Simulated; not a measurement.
# A ladder of settings on twisted Zr2CO2 MXene/1T-TaS2 bilayer, 21.79° (56 atoms), part 2 of 3

One fixed geometry of twisted Zr2CO2 MXene/1T-TaS2 bilayer, 21.79° (56 atoms) is solved on a ladder of settings. A setting counts as converged where the r.m.s. difference of forces stays under 1 % of the r.m.s. force.

Kohn-Sham DFT, PBE+D4, PAW (set soft_2), plane waves.

The cell: 7 C, 14 Zr, 14 O, 7 Ta and 14 S. Spin–orbit coupling is left out.

So far. Step 3 (Functional RPBE+D4): Forces differ from the reference by 22 meV/Å r.m.s., 7.9 % of their size. Step 4 (Dispersion off): Forces differ from the reference by 33 meV/Å r.m.s., 12 % of their size.

### Step 5. Functional LDA (no dispersion)

LDA has no gradient correction and tends to overbind. Besides, the dispersion term is dropped.

This step: Kohn-Sham DFT, LDA, PAW (set soft_2), plane waves.

input.yaml

```yaml
crystal:
  lattice:
    - [8.8236, 0.0, 0.0]
    - [-4.4118, 7.64146, 0.0]
    - [0.0, 0.0, 22.57]
  atoms:
    [... the 56 atom lines of step 2 ...]
kpoints:
  mp_grid: { grid: [2, 2, 1] }
hamiltonian:
  xc: lda
scf:
  occupations: { method: fermi_dirac, width: 0.025 }
output:
  forces: true
  populations: true
  dos:
    method: { smearing: { sigma: 0.08 } }
    de: 0.1
    projected:
      site_lists:
        C: [C]
        O: [O]
        S: [S]
        Ta: [Ta]
        Zr: [Zr]
        layer_1: [0, 1, 2, 3, 4, 5, 6, 7, 8, 9, 10, 11, 12, 13, 14, 15, 16, 17, 18, 19, 20, 21, 22, 23, 24, 25, 26, 27, 28, 29, 30, 31, 32, 33, 34]
        layer_2: [35, 36, 37, 38, 39, 40, 41, 42, 43, 44, 45, 46, 47, 48, 49, 50, 51, 52, 53, 54, 55]
  eigenvalues: true
```

Launch:

```console
dft run input.yaml --threads 4 --pin off --max-ram 8192MiB --backend cpu --events-out ev --progress --plain --runs-dir out
```

Output:

```text
[...]
Crystal: 56 atoms, lattice volume = 1521.786 Å³
Basis set: ecut = 420 eV, 29793 PW (Γ)
Bands: 284, of which v1, the nominal top of the filled ones, is band 228 counted from 1 (227 counted from 0)
Symmetry: 1 space group operations
[...]
k-points: 4
[...]
SCF iter   1: F=—  HF=-146575.755674 eV  |F-HF|=—  |Δ(HF+E_count)|=         —  Δρ=9.68e-3  dr2=2.40e0  ethr=1.77e-3  ⟨swp⟩=8.2  Hψ=4994  notcnv=0  defer=117
[...]
SCF iter  20: F=—  HF=-146575.371589 eV  |F-HF|=—  |Δ(HF+E_count)|=   1.71e-8  Δρ=2.18e-6  dr2=1.24e-7  ethr=1.08e-10  ⟨swp⟩=2.2  Hψ=1430  notcnv=0  defer=173
SCF iter  21: F=-146575.371589 eV  HF=-146575.371589 eV  |F-HF|=1.79e-8  |Δ(HF+E_count)|=   1.70e-8  Δρ=1.19e-6  dr2=3.85e-8  ethr=2.20e-11  ⟨swp⟩=18.2  Hψ=5757  notcnv=0
SCF 1 converged in 21 iterations: F = -146575.371589 eV  dr2 = 3.85e-8
[...]
SCF converged after 21 iterations
Free energy (F): -146575.371589 eV
[...]
Internal energy: -146575.278074 eV  (E = F + TS)
E sigma→0 (E₀):  -146575.324832 eV
Entropy (-TS):   -0.093515 eV (-1.670 meV/atom)
Fermi energy:    4.190614 eV
[...]
Σ components = -146575.371589   (vs F -146575.371589, Δ=0.00e0)
--- Forces (eV/Å), atoms counted from 1 ---
  atom   1  C     -0.14735049    -0.05653945     0.14903343
  atom   2  Zr    -0.30901844    -0.05664046     0.64296124
  atom   3  Zr     0.05416958     0.30984590    -0.93426166
  atom   4  O     -0.00398202     0.11507162    -0.72282006
[...]
atom  56  S     -0.11904845    -0.03361198     0.30884679
  max |Σ_I F_I| component: 5.48e-4 eV/Å
--- Band table (eV) ---
[...]
--- Löwdin populations: 56 sites ---
  site symbol       q [e]
     0      C      4.8792
     1     Zr     10.8752
     2     Zr     10.8597
[...]
55      S      6.1675
  spilling = 0.005532 (of n_electrons = 455.000000)
```

Wall time 97 s (4 threads of Arm Neoverse V2, shared host); peak memory 6.2 GiB.

Keys that differ from the reference: hamiltonian.dispersion removed and hamiltonian.xc = "lda".

Forces differ from the reference by 202 meV/Å r.m.s., 71 % of their size.

### Step 6. Functional PBEsol+D4

PBEsol restores the gradient expansion of exchange for slowly varying densities and usually gives shorter bonds in solids than PBE. Besides, the parameters of the dispersion term change with the functional.

This step: Kohn-Sham DFT, PBEsol+D4, PAW (set soft_2), plane waves.

input.yaml: that of step 5 with these lines changed.

```diff
@@ -10,3 +10,4 @@
 hamiltonian:
-  xc: lda
+  xc: pbesol
+  dispersion: d4
 scf:
@@ -17,3 +18,3 @@
   dos:
-    method: { smearing: { sigma: 0.08 } }
+    method: { smearing: { sigma: 0.15 } }
     de: 0.1
```

Output:

```text
[...]
Crystal: 56 atoms, lattice volume = 1521.786 Å³
Basis set: ecut = 420 eV, 29793 PW (Γ), exchange–correlation on 120×120×320 points (8 copies of the dense FFT grid, shifted against one another)
Bands: 284, of which v1, the nominal top of the filled ones, is band 228 counted from 1 (227 counted from 0)
Symmetry: 1 space group operations
[...]
k-points: 4
[...]
SCF iter   1: F=—  HF=-148485.353819 eV  |F-HF|=—  |Δ(HF+E_count)|=         —  Δρ=8.97e-3  dr2=1.93e0  ethr=1.77e-3  ⟨swp⟩=8.2  Hψ=5267  notcnv=0  defer=36
[...]
SCF iter  20: F=—  HF=-148485.039264 eV  |F-HF|=—  |Δ(HF+E_count)|=   9.92e-8  Δρ=1.91e-6  dr2=1.45e-7  ethr=9.08e-11  ⟨swp⟩=2.0  Hψ=1391  notcnv=0  defer=175
SCF iter  21: F=-148485.039264 eV  HF=-148485.039264 eV  |F-HF|=3.67e-8  |Δ(HF+E_count)|=   2.27e-8  Δρ=1.09e-6  dr2=3.67e-8  ethr=2.20e-11  ⟨swp⟩=17.5  Hψ=5579  notcnv=0
SCF 1 converged in 21 iterations: F = -148485.039264 eV  dr2 = 3.67e-8
[...]
SCF converged after 21 iterations
Free energy (F): -148485.039264 eV
[...]
Internal energy: -148484.949168 eV  (E = F + TS)
E sigma→0 (E₀):  -148484.994216 eV
Entropy (-TS):   -0.090096 eV (-1.609 meV/atom)
Fermi energy:    4.384782 eV
[...]
Σ components = -148485.039264   (vs F -148485.039264, Δ=0.00e0)
--- Forces (eV/Å), atoms counted from 1 ---
  atom   1  C     -0.15083965    -0.05120000     0.16380145
  atom   2  Zr    -0.31247022    -0.05840916     0.58022387
  atom   3  Zr     0.05453091     0.31365831    -0.84219009
  atom   4  O     -0.01022357     0.12014210    -0.49754969
[...]
atom  56  S     -0.12930359    -0.03206020     0.09861113
  max |Σ_I F_I| component: 8.36e-5 eV/Å
--- Band table (eV) ---
[...]
--- Löwdin populations: 56 sites ---
  site symbol       q [e]
     0      C      4.8833
     1     Zr     10.8643
     2     Zr     10.8490
[...]
55      S      6.1762
  spilling = 0.005651 (of n_electrons = 455.000000)
```

Elapsed: 96 s, on 4 threads; peak memory 6.3 GiB; 6.3 min of CPU time.

Forces differ from the reference by 102 meV/Å r.m.s., 36 % of their size.

### Step 7. K-mesh 3×3×1

Large cells are often run on few k-points; this run checks whether the reference had enough.

This step: Kohn-Sham DFT, PBE+D4, PAW (set soft_2), plane waves.

input.yaml: that of step 6 with these lines changed.

```diff
@@ -8,5 +8,5 @@
 kpoints:
-  mp_grid: { grid: [2, 2, 1] }
+  mp_grid: { grid: [3, 3, 1] }
 hamiltonian:
-  xc: pbesol
+  xc: pbe
   dispersion: d4
```

Output:

```text
[...]
Crystal: 56 atoms, lattice volume = 1521.786 Å³
Basis set: ecut = 420 eV, 29793 PW (Γ), exchange–correlation on 120×120×320 points (8 copies of the dense FFT grid, shifted against one another)
Bands: 284, of which v1, the nominal top of the filled ones, is band 228 counted from 1 (227 counted from 0)
Symmetry: 1 space group operations
[...]
k-points: 5 of 9 (time reversal used)
[...]
SCF iter   1: F=—  HF=-150505.005691 eV  |F-HF|=—  |Δ(HF+E_count)|=         —  Δρ=3.48e-3  dr2=5.39e-1  ethr=1.77e-3  ⟨swp⟩=7.8  Hψ=6023  notcnv=0  defer=167
[...]
SCF iter  13: F=—  HF=-150504.912493 eV  |F-HF|=—  |Δ(HF+E_count)|=   2.80e-7  Δρ=2.74e-6  dr2=2.61e-7  ethr=2.35e-10  ⟨swp⟩=2.2  Hψ=1769  notcnv=0  defer=205
SCF iter  14: F=-150504.912493 eV  HF=-150504.912493 eV  |F-HF|=7.74e-9  |Δ(HF+E_count)|=   2.95e-8  Δρ=1.43e-6  dr2=4.78e-8  ethr=2.20e-11  ⟨swp⟩=15.8  Hψ=7346  notcnv=0
SCF 1 converged in 14 iterations: F = -150504.912493 eV  dr2 = 4.78e-8
[...]
SCF converged after 14 iterations
Free energy (F): -150504.912493 eV
[...]
Internal energy: -150504.880125 eV  (E = F + TS)
E sigma→0 (E₀):  -150504.896309 eV
Entropy (-TS):   -0.032368 eV (-0.578 meV/atom)
Fermi energy:    4.467917 eV
[...]
Σ components = -150504.912493   (vs F -150504.912493, Δ=0.00e0)
--- Forces (eV/Å), atoms counted from 1 ---
  atom   1  C     -0.15429602    -0.04890802     0.16399749
  atom   2  Zr    -0.31652776    -0.05918394     0.59705367
  atom   3  Zr     0.05585268     0.32357072    -0.87148421
  atom   4  O     -0.01543192     0.12692635    -0.27793448
[...]
atom  56  S     -0.13945866    -0.04861147    -0.11952002
  max |Σ_I F_I| component: 6.38e-5 eV/Å
--- Band table (eV; the first three rows and the last of 5) ---
[...]
--- Löwdin populations: 56 sites ---
  site symbol       q [e]
     0      C      4.9067
     1     Zr     10.8384
     2     Zr     10.8243
[...]
55      S      6.1870
  spilling = 0.005535 (of n_electrons = 455.000000)
```

Elapsed: 2.9 min, on 4 threads; peak memory 6.1 GiB; 11 min of CPU time.

Forces differ from the reference by 37 meV/Å r.m.s., 13 % of their size, far over a tolerance of 1 %; the energy by -6.6 meV/atom. It took 2.9 min and 14 cycles; the reference's time can't be set against it, since the two runs asked for unlike analyses. This is the tighter run, so the reference isn't converged in this setting (nor is this run shown to be).

### Step 8. Cutoff 500 eV

A higher cutoff tests whether the basis of the reference is converged. It goes from 420 to 500 eV.

input.yaml: that of step 7 with these lines changed.

```diff
@@ -8,3 +8,3 @@
 kpoints:
-  mp_grid: { grid: [3, 3, 1] }
+  mp_grid: { grid: [2, 2, 1] }
 hamiltonian:
@@ -16,5 +16,5 @@
   forces: true
-  populations: true
+  populations: intrinsic
   dos:
-    method: { smearing: { sigma: 0.15 } }
+    method: { smearing: { sigma: 0.08 } }
     de: 0.1
@@ -30 +30,3 @@
   eigenvalues: true
+basis:
+  ecutwfc: "500 eV"
```

Output:

```text
[...]
Crystal: 56 atoms, lattice volume = 1521.786 Å³
Basis set: ecut = 500 eV, 38561 PW (Γ), exchange–correlation on 144×144×360 points (8 copies of the dense FFT grid, shifted against one another)
Bands: 284, of which v1, the nominal top of the filled ones, is band 228 counted from 1 (227 counted from 0)
Symmetry: 1 space group operations
[...]
k-points: 4
[...]
SCF iter   1: F=—  HF=-150504.743343 eV  |F-HF|=—  |Δ(HF+E_count)|=         —  Δρ=3.67e-3  dr2=5.63e-1  ethr=1.77e-3  ⟨swp⟩=8.2  Hψ=5253  notcnv=0  defer=36
[...]
SCF iter  19: F=—  HF=-150504.647860 eV  |F-HF|=—  |Δ(HF+E_count)|=   1.08e-7  Δρ=2.53e-6  dr2=1.69e-7  ethr=1.03e-10  ⟨swp⟩=2.0  Hψ=1258  notcnv=0  defer=174
SCF iter  20: F=-150504.647860 eV  HF=-150504.647860 eV  |F-HF|=3.07e-8  |Δ(HF+E_count)|=   9.91e-8  Δρ=1.39e-6  dr2=4.39e-8  ethr=2.20e-11  ⟨swp⟩=17.8  Hψ=5712  notcnv=0
SCF 1 converged in 20 iterations: F = -150504.647860 eV  dr2 = 4.39e-8
[...]
SCF converged after 20 iterations
Free energy (F): -150504.647860 eV
[...]
Internal energy: -150504.560874 eV  (E = F + TS)
E sigma→0 (E₀):  -150504.604367 eV
Entropy (-TS):   -0.086986 eV (-1.553 meV/atom)
Fermi energy:    4.479275 eV
[...]
Σ components = -150504.647860   (vs F -150504.647860, Δ=0.00e0)
--- Forces (eV/Å), atoms counted from 1 ---
  atom   1  C     -0.15425445    -0.05091029     0.16520156
  atom   2  Zr    -0.31556576    -0.05667354     0.58913412
  atom   3  Zr     0.05504105     0.32177187    -0.86510832
  atom   4  O     -0.01600392     0.12600775    -0.26890567
[...]
atom  56  S     -0.13826594    -0.02781978    -0.13368293
  max |Σ_I F_I| component: 6.18e-5 eV/Å
--- Band table (eV) ---
[...]
--- intrinsic populations: 56 sites ---
  site symbol       q [e]
     0      C      4.9582
     1     Zr     10.8531
     2     Zr     10.8389
[...]
55      S      6.2581
  spilling = 0.000000 (of n_electrons = 455.000000)
```

It took 2.2 min on 4 threads; peak memory 6.2 GiB.

Forces differ from the reference by 0.47 meV/Å r.m.s., 0.17 % of their size, well within a tolerance of 1 %; the energy by -1.9 meV/atom.

### Step 9. Isolated slab (cell lengthened by the program)

Periodic images along the normal couple through the vacuum; this run cuts them off.

input.yaml: that of step 8 with these lines changed.

```diff
@@ -7,2 +7,3 @@
     [... the 56 atom lines of step 2 ...]
+  periodic: [true, true, false]
 kpoints:
@@ -16,5 +17,5 @@
   forces: true
-  populations: intrinsic
+  populations: true
   dos:
-    method: { smearing: { sigma: 0.08 } }
+    method: { smearing: { sigma: 0.15 } }
     de: 0.1
@@ -30,3 +31,4 @@
   eigenvalues: true
-basis:
-  ecutwfc: "500 eV"
+  write_density: true
+  write_potential: true
+  volumetric_format: npy
```

Output:

```text
Warning: crystal.periodic: the lattice vector that does not repeat stood 0.000° off the slab's normal, 22.570 Å along it as the deck builds it. The run solves the slab on a vector along the normal, 44.997 Å long, with every atom where it was (on the deck's vector they left 11.97 Å outside them, and the widest stretch free of ions among them is 2.88 Å). [...]
crystal.periodic: the lattice vector that does not repeat stood 0.000° off the slab's normal, 22.570 Å along it as the deck builds it. The run solves the slab on a vector along the normal, 44.997 Å long, with every atom where it was (on the deck's vector they left 11.97 Å outside them, [...]
[...]
Crystal: 56 atoms, lattice volume = 3033.920 Å³
Basis set: ecut = 420 eV, 59245 PW (Γ), exchange–correlation on 120×120×640 points (8 copies of the dense FFT grid, shifted against one another)
Bands: 284, of which v1, the nominal top of the filled ones, is band 228 counted from 1 (227 counted from 0)
Symmetry: 1 space group operations
[...]
k-points: 4
[...]
SCF iter   1: F=—  HF=-150504.607511 eV  |F-HF|=—  |Δ(HF+E_count)|=         —  Δρ=2.58e-3  dr2=7.49e-1  ethr=1.77e-3  ⟨swp⟩=12.0  Hψ=6907  notcnv=0  defer=31
[...]
SCF iter  19: F=—  HF=-150504.520763 eV  |F-HF|=—  |Δ(HF+E_count)|=   1.03e-7  Δρ=1.46e-6  dr2=2.44e-7  ethr=1.01e-10  ⟨swp⟩=2.5  Hψ=1475  notcnv=0  defer=174
SCF iter  20: F=-150504.520764 eV  HF=-150504.520763 eV  |F-HF|=7.37e-8  |Δ(HF+E_count)|=   1.96e-7  Δρ=8.45e-7  dr2=8.27e-8  ethr=2.20e-11  ⟨swp⟩=28.5  Hψ=14725  notcnv=0
SCF 1 converged in 20 iterations: F = -150504.520764 eV  dr2 = 8.27e-8
[...]
SCF converged after 20 iterations
Free energy (F): -150504.520764 eV
[...]
Internal energy: -150504.433764 eV  (E = F + TS)
E sigma→0 (E₀):  -150504.477264 eV
Entropy (-TS):   -0.087000 eV (-1.554 meV/atom)
Fermi energy:    -4.986784 eV
[...]
Σ components = -150504.520764   (vs F -150504.520764, Δ=0.00e0)
--- Forces (eV/Å), atoms counted from 1 ---
  atom   1  C     -0.15425223    -0.05096550     0.16328939
  atom   2  Zr    -0.31564008    -0.05680753     0.59056908
  atom   3  Zr     0.05498585     0.32219705    -0.86032382
  atom   4  O     -0.01614044     0.12620867    -0.26997424
[...]
atom  56  S     -0.13840906    -0.02769294    -0.13442118
  max |Σ_I F_I| component: 4.31e-5 eV/Å
--- Band table (eV) ---
[...]
° read free of the cell's end (the report's vacuum.weakly_bound_levels)
--- Löwdin populations: 56 sites ---
  site symbol       q [e]
     0      C      4.9083
     1     Zr     10.8367
     2     Zr     10.8227
[...]
55      S      6.1940
  spilling = 0.005539 (of n_electrons = 455.000000)
```

Run time: 4.3 min. Hardware: 4 threads; peak memory 6.1 GiB.

The program notes that it set the height of the cell itself. Further notices: published levels not confirmed.

Forces differ from the reference by 1.2 meV/Å r.m.s., 0.41 % of their size; the energy by +0.40 meV/atom. It took 4.3 min and 20 cycles; the reference's time can't be set against it, since the two runs asked for unlike analyses.

Numbers from this run:

| Property | Result |
| --- | --- |
| free energy | -150504.5208 eV |
| free energy per atom | -2687.5807 eV/atom |
| SCF cycles | 20 |
| r.m.s. force component | 0.2828 eV/Å |
| longest force | 0.9234 eV/Å |
| Fermi energy | -4.987 eV |
| levels partly filled by over 2 per cent | 14 |
| potential 4.5 Å over the upper face | 5.019 eV |
| potential 4.5 Å under the lower face | 4.954 eV |
| spilling of the projection | 0.005539 |

Length of the force by element:

```csv
element,coordination,atoms,mean length of the force (eV/Å),spread,least,most
C,all,7,0.304,0.112,0.126,0.461
O,all,14,0.439,0.107,0.239,0.590
S,all,14,0.248,0.0926,0.102,0.449
Ta,all,7,0.234,0.0604,0.127,0.316
Zr,all,14,0.768,0.118,0.536,0.923
```

Löwdin charges by element (they lack the spilled electrons, 0.045 e an atom on average):

```csv
element,coordination,atoms,mean charge (e),spread,least,most
C,all,7,-0.907,0.0023,-0.910,-0.902
O,all,14,-0.641,0.0045,-0.650,-0.634
S,all,14,-0.192,0.0096,-0.204,-0.175
Ta,all,7,0.591,0.008,0.578,0.604
Zr,all,14,1.17,0.009,1.16,1.18
```

By region:

```csv
region,atoms,mean length of the force (eV/Å)
layer 1,35,0.544
layer 2,21,0.243
```

States in the cell by windows of 0.5 eV, zero at the Fermi level; the larger projections on atomic orbitals stand beside the total:

```csv
from (eV),to (eV),total,layer 1,Zr d,O p,S p,Ta d,C p
-10,-9.5,8.7,8.6,2.2,0.1,0.0,0.0,0.0
-9.5,-9,0.3,0.3,0.1,0.0,0.0,0.0,0.0
-9,-7.5,0.0,0.0,0.0,0.0,0.0,0.0,0.0
-7.5,-7,0.5,0.0,0.0,0.0,0.3,0.1,0.0
-7,-6.5,1.4,0.0,0.0,0.0,0.7,0.4,0.0
-6.5,-6,6.5,1.5,0.5,0.7,3.0,1.2,0.2
-6,-5.5,16.8,9.3,2.5,5.1,4.4,2.0,0.9
-5.5,-5,31.7,21.2,5.6,13.5,7.3,2.4,1.0
-5,-4.5,33.3,25.4,5.7,17.5,5.2,2.0,1.3
-4.5,-4,32.0,21.1,3.1,15.8,6.9,3.2,1.0
-4,-3.5,17.5,4.8,0.5,3.8,7.8,4.2,0.3
-3.5,-3,13.4,5.0,1.5,1.2,6.3,1.5,2.1
-3,-2.5,18.0,9.2,2.6,2.7,7.3,0.9,3.6
-2.5,-2,19.2,11.7,3.2,2.6,5.9,1.1,5.4
-2,-1.5,15.0,12.0,2.8,2.9,2.5,0.2,6.0
-1.5,-1,4.3,2.7,0.3,1.0,0.5,1.0,1.2
-1,-0.5,4.1,1.0,0.1,0.3,1.6,1.4,0.6
-0.5,0,4.7,0.1,0.0,0.0,1.3,3.2,0.0
0,0.5,7.6,1.6,1.1,0.5,1.7,4.0,0.0
0.5,1,10.8,7.1,5.5,1.2,1.3,2.0,0.3
1,1.5,11.4,5.6,4.5,0.7,1.6,3.9,0.3
1.5,2,9.5,3.2,2.4,0.5,1.5,4.3,0.3
2,2.5,13.7,7.9,6.5,0.5,0.7,4.5,0.6
2.5,3,23.2,17.4,14.9,1.0,0.5,4.6,1.0
```

Between -26 and -10 eV lie 61 more states.

The stored curve holds about 288 of the 455 electrons; the rest, give or take the few that broadening carries across the Fermi level, lie in deeper levels below its range.

The levels nearest the highest filled one (over half full), pooled over k-points and spins:

```csv
level less the highest filled one (eV),occupation
-0.498,2
-0.485,2
-0.482,2
-0.0213,1.69
-0.0091,1.54
0,1.40
0.0262,0.902
0.0264,0.899
0.0314,0.801
0.036,0.715
0.0473,0.523
0.0516,0.459
```

Planar average of the electrostatic potential energy along the normal, with the Fermi level as zero, after a running mean with a triangular window 4 Å wide at its base:

```csv
height (Å),potential energy (eV)
0.0,4.95
1.3,4.95
2.5,4.95
3.8,4.62
5.1,0.23
6.5,-9.10
7.7,-10.04
9.0,-10.20
10.3,-8.55
11.5,-0.99
12.8,-1.57
14.1,-8.37
15.3,-10.58
16.6,-5.39
18.0,2.25
19.3,4.86
20.5,5.02
21.8,5.02
23.1,5.02
24.3,5.02
25.6,5.02
26.9,5.02
28.3,5.02
29.5,5.02
30.8,5.02
32.1,5.02
33.3,5.00
34.6,4.97
35.9,4.95
37.1,4.95
38.4,4.95
39.8,4.95
41.1,4.95
42.3,4.95
43.6,4.95
44.9,4.95
```

(Part 2 of 3 ends here.)

[Logs are printed without paths, hosts, clocks, repeated set-up lines and the standing remarks that a program may print on its own settings, such as how far it seeks lower states.]

[Hosts, paths, dates, database ids (printed as entryN), source tags and the programs' standing remarks are cut or masked in the printed files.]
